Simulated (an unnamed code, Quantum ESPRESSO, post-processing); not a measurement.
# 1T-TaSSe, 1 layer: response to a perpendicular field, part 5 of 6

How does 1T-TaSSe, 1 layer respond to a gate-like field without added charge?

Quantum ESPRESSO 7.5; plane-wave DFT, PBE, GBRV ultrasoft pseudopotentials; geometry and cross-check by the unnamed code with PAW datasets.

So far. Step 11 (Self-consistent run: field -0.2 V/Å): The dipole goes from -0.0232 to -0.0822 e Å, 0.2953 e Å per V/Å. Step 12 (Electrostatic potential): The slope in the vacuum is -0.200 eV/Å for an applied -0.20 V/Å, as it should be.

### Step 13. Bands along a path: field -0.2 V/Å

Input file f3.bands.in:

```
&control
  prefix = 'f3.bands'
  outdir = './out'
  pseudo_dir = './pseudo'
  calculation = 'bands'
  tefield = .true.
  dipfield = .true.
/
&system
  ibrav = 0
  nat = 3
  ntyp = 3
  ecutwfc = 40
  ecutrho = 200
  occupations = 'smearing'
  smearing = 'fd'
  degauss = 0.004
  edir = 3
  emaxpos = 0.97
  eopreg = 0.04
  eamp = -0.00388938
  nbnd = 18
/
&electrons
  conv_thr = 1e-07
  mixing_beta = 0.4
  electron_maxstep = 120
  mixing_mode = 'local-TF'
/
ATOMIC_SPECIES
  Se  78.9710  se_pbe_v1.uspp.F.UPF
  Ta  180.9479  ta_pbe_v1.uspp.F.UPF
  S   32.0600  s_pbe_v1.4.uspp.F.UPF
CELL_PARAMETERS angstrom
  3.44261524062094 0.00000000000000 0.00000000000000
  -1.72130762031047 2.98139225383321 -0.00000000000000
  0.00000000000000 -0.00000000000000 20.62453841440000
ATOMIC_POSITIONS crystal
  Se  0.666666666667 0.333333333333 0.423085762222
  Ta  -0.000000000000 -0.000000000000 0.505136831914
  S   0.333333333333 0.666666666667 0.577144980564
K_POINTS crystal_b
4
  0.0000000000 0.0000000000 0.0000000000 14
  0.5000000000 0.0000000000 0.0000000000 14
  0.3333333333 0.3333333333 0.0000000000 14
  0.0000000000 0.0000000000 0.0000000000 1
```

Started as:

```console
$ cp -r out/f3.save out/f3.bands.save
$ cp out/f3.xml out/f3.bands.xml
$ OMP_NUM_THREADS=1 mpirun -n 4 pw.x -nk 4 -in f3.bands.in > f3.bands.out
```

Numbers of over 12 decimals in the logs are rounded to 6 here.

The program printed:

```text
[banner, memory and clock lines left out]
Program PWSCF v.7.5 starts
[citation notice left out]

[...]
bravais-lattice index     =            0
     lattice parameter (alat)  =       6.5056  a.u.
     unit-cell volume          =    1428.5270 (a.u.)^3
     number of atoms/cell      =            3
     number of atomic types    =            3
     number of electrons       =        25.00
     number of Kohn-Sham states=           18
     kinetic-energy cutoff     =      40.0000  Ry
     charge density cutoff     =     200.0000  Ry
     Exchange-correlation=  SLA  PW   PBX  PBC
                           (   1   4   3   4   0   0   0)

[...]
PseudoPot. # 1 for Se read from file:
     ./pseudo/se_pbe_v1.uspp.F.UPF
     Pseudo is Ultrasoft + core correction, Zval =  6.0
     Generated by new atomic code, or converted to UPF format
     Using radial grid of  877 points,  6 beta functions with:
                l(1) =   0
                l(2) =   0
                l(3) =   1
                l(4) =   1
                l(5) =   2
                l(6) =   2
     Q(r) pseudized with  8 coefficients,  rinner =    1.300   1.300   1.300
                                                       1.300   1.300

     PseudoPot. # 2 for Ta read from file:
     ./pseudo/ta_pbe_v1.uspp.F.UPF
     Pseudo is Ultrasoft + core correction, Zval = 13.0
     Generated by new atomic code, or converted to UPF format
     Using radial grid of  921 points,  7 beta functions with:
                l(1) =   0
                l(2) =   0
                l(3) =   1
                l(4) =   1
                l(5) =   2
                l(6) =   2
                l(7) =   3
     Q(r) pseudized with  6 coefficients,  rinner =    1.300   1.300   1.300
                                                       1.300   1.300   1.300
                                                       1.300

     PseudoPot. # 3 for S  read from file:
     ./pseudo/s_pbe_v1.4.uspp.F.UPF
     Pseudo is Ultrasoft + core correction, Zval =  6.0
     Generated by new atomic code, or converted to UPF format
     Using radial grid of  907 points,  6 beta functions with:
                l(1) =   0
                l(2) =   0
                l(3) =   1
                l(4) =   1
                l(5) =   2
                l(6) =   2
     Q(r) pseudized with  8 coefficients,  rinner =    1.300   1.300   1.300
                                                       1.300   1.300

     atomic species   valence    mass     pseudopotential
     Se                6.00    78.97100     Se( 1.00)
     Ta               13.00   180.94790     Ta( 1.00)
     S                 6.00    32.06000     S ( 1.00)

     No symmetry found

[...]
number of k points=    43  Fermi-Dirac smearing, width (Ry)=  0.0040
[...]
Dense  grid:    68341 G-vectors     FFT dimensions: (  30,  30, 180)

     Smooth grid:    48751 G-vectors     FFT dimensions: (  27,  27, 160)

     The potential is recalculated from file :
     ./out/f3.bands.save/charge-density

     negative rho (up, down):  9.713E-02 0.000E+00

     Adding external electric field

     Computed dipole along edir(3) :
        Dipole               -0.1554 Ry au,         -0.3949 Debye
        Dipole field         -0.0014 Ry au,

        E field amplitude [Ha a.u.]: -3.8894E-03
        Potential amp.       -0.1888 Ry
        Total length         37.4157 bohr

     Starting wfcs are   21 randomized atomic wfcs

     Band Structure Calculation
     Davidson diagonalization with overlap

     ethr =  4.00E-10,  avg # of iterations = 55.2

     End of band structure calculation

          k = 0.0000 0.0000 0.0000 (  6211 PWs)   bands (ev):

   -69.3793 -35.7896 -35.7896 -35.7775 -15.0746 -13.8007  -6.4981  -4.0485
    -4.0485  -3.0092  -0.8085  -0.8085  -0.3083  -0.3083  -0.0932   3.3256
     3.5009   3.5009

          k = 0.0357 0.0206 0.0000 (  6177 PWs)   bands (ev):

   -69.3792 -35.7922 -35.7900 -35.7769 -15.0571 -13.7970  -6.4765  -4.1258
    -4.0403  -2.9438  -1.0574  -0.9468  -0.2475  -0.1666   0.0003   3.3458
     3.4084   3.4912

[...]
```

Band numbers count within the set of bands kept for display. The electronic bands at the labelled points (eV, zero at the Fermi level; # counts the bands kept):

```
  point     #3     #4     #5     #6     #7    #8    #9   #10
      Γ  -3.65  -2.61  -0.41  -0.41   0.09  0.09  0.31  3.73
halfway  -3.89  -3.48  -2.11  -1.70  -0.52  1.47  1.54  3.28
      M  -4.17  -3.71  -2.79  -1.73  -1.07  2.21  2.70  4.17
halfway  -4.05  -3.82  -3.29  -2.86   0.08  2.01  2.23  3.60
      K  -4.97  -3.56  -3.44  -3.43   1.26  1.44  1.49  4.04
halfway  -4.27  -3.40  -2.79  -2.01   0.22  0.80  2.12  3.16
      Γ  -3.65  -2.61  -0.41  -0.41   0.09  0.09  0.31  3.73
```

Upper empty bands that drop with the field can be states of the vacuum, held by the sawtooth; they depend on the cell's width.

### Step 14. Density by pp.x

plot_num = 0 writes the valence density.

Input file f0.rho.in:

```
&inputpp
  prefix = 'f0'
  outdir = './out'
  filplot = 'f0.rho.dat'
  plot_num = 0
/
```

Started as:

```console
$ OMP_NUM_THREADS=1 mpirun -n 4 pp.x -in f0.rho.in > f0.rho.out
```

The program printed:

```text
[banner, memory and clock lines left out]
Program POST-PROC v.7.5 starts

          URL

     ./out/f0.save/

     IMPORTANT: XC functional enforced from input :
     Exchange-correlation= PBE
                           (   1   4   3   4   0   0   0)
     Any further DFT definition will be discarded
     Please, verify this is what you really want

     negative rho (up, down):  9.713E-02 0.000E+00

     Adding external electric field

     Computed dipole along edir(3) :
        Dipole               -0.0437 Ry au,         -0.1112 Debye
        Dipole field         -0.0004 Ry au,

        Potential amp.        0.0288 Ry
        Total length         37.4157 bohr

     Calling punch_plot, plot_num =   0
     Writing data to file  f0.rho.dat
     Message from routine chdens:
     namelist plot not found or invalid, exiting
```

Read from the output:

| Property | Result |
| --- | --- |
| electrons by integration | 25.00 e |

Mean over planes. Table of valence density, planar mean by z:

z (Å), valence density, planar mean (e/Å³) and a bar:
```
      5.0      0.000 
      5.5      0.000 
      6.0      0.001 
      6.5      0.003 
      7.0      0.014 
      7.5      0.063 ##
      8.0      0.216 #######
      8.5      0.313 ###########
      9.0      0.359 ############
      9.5      0.387 #############
     10.0      0.791 ###########################
     10.5      0.866 ##############################
     11.0      0.631 ######################
     11.5      0.446 ###############
     12.0      0.388 #############
     12.5      0.265 #########
     13.0      0.076 ###
     13.5      0.015 #
     14.0      0.003 
     14.5      0.001 
     15.0      0.000 
     15.5      0.000
```

Valence density in the ca plane at fractional y = 0.333, with atoms of Se within 0.2 Å of it. It is the smooth field of the valence electrons, not physical close to the nuclei.

Ten steps, logarithmic in the rise over the least value, from '0' (0.0 e/Å³) to '9' (1.4 e/Å³), each cell a mean:
```
00000000001246788876655555421000000000000000
00000000001357878876554443211000000000000000
00000000002368799886544332210000000000000000
00000000001368888876544433210000000000000000
00000000001357888876555554321000000000000000
00000000001235677766666666432000000000000000
00000000000123455667777777542100000000000000
00000000000123455567777877642100000000000000
00000000000134566666777776532100000000000000
```
Columns run along c (16.0 Å, from fractional 0.15 to 0.93 of the cell), rows up along a (3.4 Å). Atoms in or near the plane, at fractional coordinates: Se at (0.42, 0.67).

The density integrates to 25.000 electrons, as the 25 of the input ask.

### Step 15. Density by pp.x

Input file f2.rho.in:

```
&inputpp
  prefix = 'f2'
  outdir = './out'
  filplot = 'f2.rho.dat'
  plot_num = 0
/
```

Started as:

```console
$ OMP_NUM_THREADS=1 mpirun -n 4 pp.x -in f2.rho.in > f2.rho.out
```

### Step 16. Charge moved by a field of 0.2 V/Å

This step gave:

| Item | Value |
| --- | --- |
| largest charge moved across a plane | 0.001119 e/Å² |
| dipole step | -1.043 eV |

Table of planar mean by z:

z (Å), planar mean (e/Å³) and a bar from the least value:
```
      2.5    0.00000 ###############
      3.0    0.00000 ###############
      3.5    0.00000 ###############
      4.0    0.00000 ###############
      4.5    0.00000 ###############
      5.0    0.00001 ###############
      5.5    0.00002 ################
      6.0    0.00006 #################
      6.5    0.00016 ###################
      7.0    0.00038 #######################
      7.5    0.00068 ##############################
      8.0    0.00057 ############################
      8.5    0.00019 ###################
      9.0    0.00015 ##################
      9.5   -0.00006 ##############
     10.0   -0.00018 ###########
     10.5    0.00009 #################
     11.0    0.00011 ##################
     11.5   -0.00013 #############
     12.0   -0.00017 ###########
     12.5   -0.00061 ##
     13.0   -0.00070 
     13.5   -0.00036 #######
     14.0   -0.00014 ############
     14.5   -0.00005 ##############
     15.0   -0.00002 ###############
     15.5    0.00000 ###############
     16.0    0.00000 ###############
     16.5    0.00000 ###############
     17.0    0.00000 ###############
     17.5    0.00000 ###############
```

Running integral, electrons below z against z:

```
z (Å)  running integral, electrons below z (e/Å²)
    3                                      5.8e-8
    4                                      4.8e-7
    5                                      4.1e-6
    6                                      3.4e-5
    7                                      2.3e-4
    8                                      8.5e-4
    9                                     0.00108
   10                                     0.00102
   11                                     0.00108
   12                                      9.8e-4
   13                                      4.1e-4
   14                                      5.7e-5
   15                                      5.7e-6
   16                                      5.2e-7
   17                                      4.9e-8
```

### Step 17. Polarisability from the dipole between 0 and 0.1 V/A

This step gave:

```
change of slope in the vacuum : 0.10000 eV/Å
polarisability a cell         : 4.266 Å³
sheet polarisability 4πα/A    : 5.223 Å
```

Change of the potential energy, second field less first against z:

```
z (Å)  change of the potential energy, second field less first (eV)
    0                                                        -0.376
    1                                                        -0.661
    2                                                        -0.561
    3                                                        -0.461
    4                                                        -0.361
    5                                                        -0.261
    6                                                        -0.162
    7                                                       -0.0708
    8                                                       -0.0150
    9                                                      -0.00354
   10                                                      -0.00255
   11                                                       0.00453
   12                                                       0.00906
   13                                                        0.0384
   14                                                         0.119
   15                                                         0.217
   16                                                         0.317
   17                                                         0.417
   18                                                         0.517
   19                                                         0.617
   20                                                         0.670
```

### Step 18. Dipole against field

The dipole along the normal, dipole moment by applied field:

```
applied field (V/Å)  dipole along the normal, dipole moment (e·Å)
             -0.200                                       -0.0822
              0.000                                       -0.0232
              0.100                                       0.00647
              0.200                                        0.0360
```

### Step 19. Cross-check with the unnamed code: field 0.1 V/Å

As a check, the same structure is run in the unnamed code.

Level of this step: plane-wave DFT, PBE, unnamed-code PAW (unnamed code).

Input file input.yaml:

```yaml
crystal:
  lattice:
    - [3.4426152406, 0.0, 0.0]
    - [-1.7213076203, 2.9813922538, 0.0]
    - [0.0, 0.0, 20.6245384144]
  atoms:
    - { symbol: Se, position: [0.6666666667, 0.3333333333, 0.4230857622] }
    - { symbol: Ta, position: [0.0, 0.0, 0.5051368319] }
    - { symbol: S, position: [0.3333333333, 0.6666666667, 0.5771449806] }
kpoints:
  mp_grid: { grid: [12, 12, 1] }
hamiltonian:
  xc: pbe
scf:
  occupations: { method: fermi_dirac, width: 0.054 }
  convergence: { dr2_threshold: 1.0e-09 }
efield:
  axis: 3
  dipole_correction: true
  ramp_position: 0.97
  ramp_width: 0.04
  amplitude: 0.1
output:
  write_potential: true
  write_density: true
  volumetric_format: npy
```

Started as:

```console
$ dft run input.yaml --threads 4 --pin off --max-ram 8192MiB --backend cpu --events-out ev --progress --plain --runs-dir out
```

The program printed:

```text
[...]
Crystal: 3 atoms, lattice volume = 211.686 Å³
Basis set: ecut = 420 eV, 4101 PW (Γ)
Bands: 22, of which v1, the nominal top of the filled ones, is band 18 counted from 1 (17 counted from 0)
Symmetry: 6 space group operations
[...]
k-points: 19 of 144 (time reversal used)
[...]
SCF iter   1: F=—  HF=-16306.609609 eV  |F-HF|=—  |Δ(HF+E_count)|=         —  Δρ=2.41e-2  dr2=1.72e0  ethr=3.10e-3  p=0.031 e·Å  D=2.62e-2 V/Å  ΔV_dip=-0.54 eV  dr2_dipole=1.95e-2  V_vac-E_F(+/−)=6.30/4.97 eV  ⟨swp⟩=9.1  Hψ=2269  notcnv=0
[...]
SCF iter  10: F=-16306.138015 eV  HF=-16306.138015 eV  |F-HF|=2.75e-10  |Δ(HF+E_count)|=   2.89e-9  Δρ=2.88e-7  dr2=2.70e-10  ethr=2.86e-12  p=0.006 e·Å  D=5.49e-3 V/Å  ΔV_dip=-0.11 eV  dr2_dipole=3.85e-12  V_vac-E_F(+/−)=5.66/3.89 eV  ⟨swp⟩=4.5  Hψ=1401  notcnv=0
SCF 1 converged in 10 iterations: F = -16306.138015 eV  dr2 = 2.70e-10
[...]
WARN: The output density's exchange-correlation potential varies sharply where the density is thin. Do not read a vacuum level from v_tot or v_xc, or from such a field of the output density. On a cell that repeats whose density bears no net charge and no dipole along the vacuum's axis use v_es (v_loc + v_h of the components); under efield.dipole_correction with no amplitude use v_es + v_field, which holds any externa [...]
SCF converged after 10 iterations
Free energy (F): -16306.138015 eV
[...]
Internal energy: -16306.121698 eV  (E = F + TS)
E sigma→0 (E₀):  -16306.129856 eV
Entropy (-TS):   -0.016316 eV (-5.439 meV/atom)
Fermi energy:    -0.098958 eV
Dipole field:    D = 0.005492 V/Å  (p = 0.006424 e·Å, saw-weighted, corrected)
Work function:   not extracted (applied field tilts the vacuum); planar V_es + V_field profile in the machine report
[...]
--- Band table (eV; the first three rows and the last of 19) ---
  k-point 0: bands = [... 14 lower, -2.7166, -0.5070, -0.5070, -0.0096, -0.0096, 0.2188, 3.6194, 3.7987]
  k-point 1: bands = [... 14 lower, -2.4540, -1.3986, -0.9767, 0.0216, 0.4760, 0.5964, 3.3699, 3.7552]
  k-point 2: bands = [... 14 lower, -2.7703, -2.1297, -1.4996, -0.2242, 1.0101, 1.0383, 2.9755, 3.7250]
  k-point 18: bands = [... 14 lower, -3.6257, -3.5780, -3.5351, 1.1634, 1.3389, 1.3788, 3.9207, 4.0933]
```

Elapsed: 3.8 s, on 4 threads; peak memory 0.49 GiB.

Numbers from this step:

| Quantity | Value |
| --- | --- |
| free energy | -16306.1380 eV |
| energy at zero smearing | -16306.1299 eV |
| smearing term TS | 0.01632 eV |
| Fermi energy | -0.09896 eV |
| dipole along the normal | 0.006424 e·Å |

At 0.1 V/Å the unnamed code's dipole is 0.0064 e Å against 0.0065 from pw.x.

### Step 20. The same in the unnamed code: field -0.1 V/Å

input.yaml, as its differences from the input of step 19:

```diff
@@ -21,3 +21,3 @@
   ramp_width: 0.04
-  amplitude: 0.1
+  amplitude: -0.1
 output:
```

The program printed:

```text
[...]
Crystal: 3 atoms, lattice volume = 211.686 Å³
Basis set: ecut = 420 eV, 4101 PW (Γ)
Bands: 22, of which v1, the nominal top of the filled ones, is band 18 counted from 1 (17 counted from 0)
Symmetry: 6 space group operations
[...]
k-points: 19 of 144 (time reversal used)
[...]
--- Band table (eV; the first three rows and the last of 19) ---
  k-point 0: bands = [... 14 lower, -2.7287, -0.5248, -0.5248, -0.0297, -0.0297, 0.1910, 3.7781, 3.7781]
  k-point 1: bands = [... 14 lower, -2.4675, -1.4156, -0.9944, -0.0015, 0.4563, 0.5726, 3.3614, 3.7346]
  k-point 2: bands = [... 14 lower, -2.7884, -2.1414, -1.5162, -0.2479, 0.9908, 1.0187, 2.9540, 3.7041]
  k-point 18: bands = [... 14 lower, -3.6698, -3.5751, -3.5549, 1.1422, 1.3207, 1.3629, 3.9096, 4.0603]
[key lines of the parts left out:]
SCF converged after 10 iterations
Free energy (F): -16306.142639 eV
Fermi energy:    -0.120990 eV
Dipole field:    D = -0.045017 V/Å  (p = -0.052663 e·Å, saw-weighted, corrected)
```

Run time: 3.8 s. Hardware: 4 threads; peak memory 0.49 GiB.

This step gave:

* free energy: -16306.1426 eV
* energy at zero smearing: -16306.1346 eV
* smearing term TS: 0.01618 eV
* Fermi energy: -0.1210 eV
* dipole along the normal: -0.05266 e·Å

### Step 21. Dipole against field, the unnamed code

Table of dipole along the normal, dipole moment by applied field:

```
applied field (V/Å)  dipole along the normal, dipole moment (e·Å)
            -0.1000                                       -0.0527
             0.0000                                       -0.0231
             0.1000                                       0.00642
```

(Continued in part 6 of 6.)

[Logs are printed without paths, hosts, clocks, repeated set-up lines and the standing remarks that a program may print on its own settings, such as how far it seeks lower states.]

[Hosts, paths, dates, database ids (printed as entryN), source tags and the programs' standing remarks are cut or masked in the printed files.]

[Maps of the electrostatic potential energy from the unnamed code leave out the sawtooth potential of an applied field or a dipole correction, so their vacuum need not be flat; planar profiles and work functions include it.]
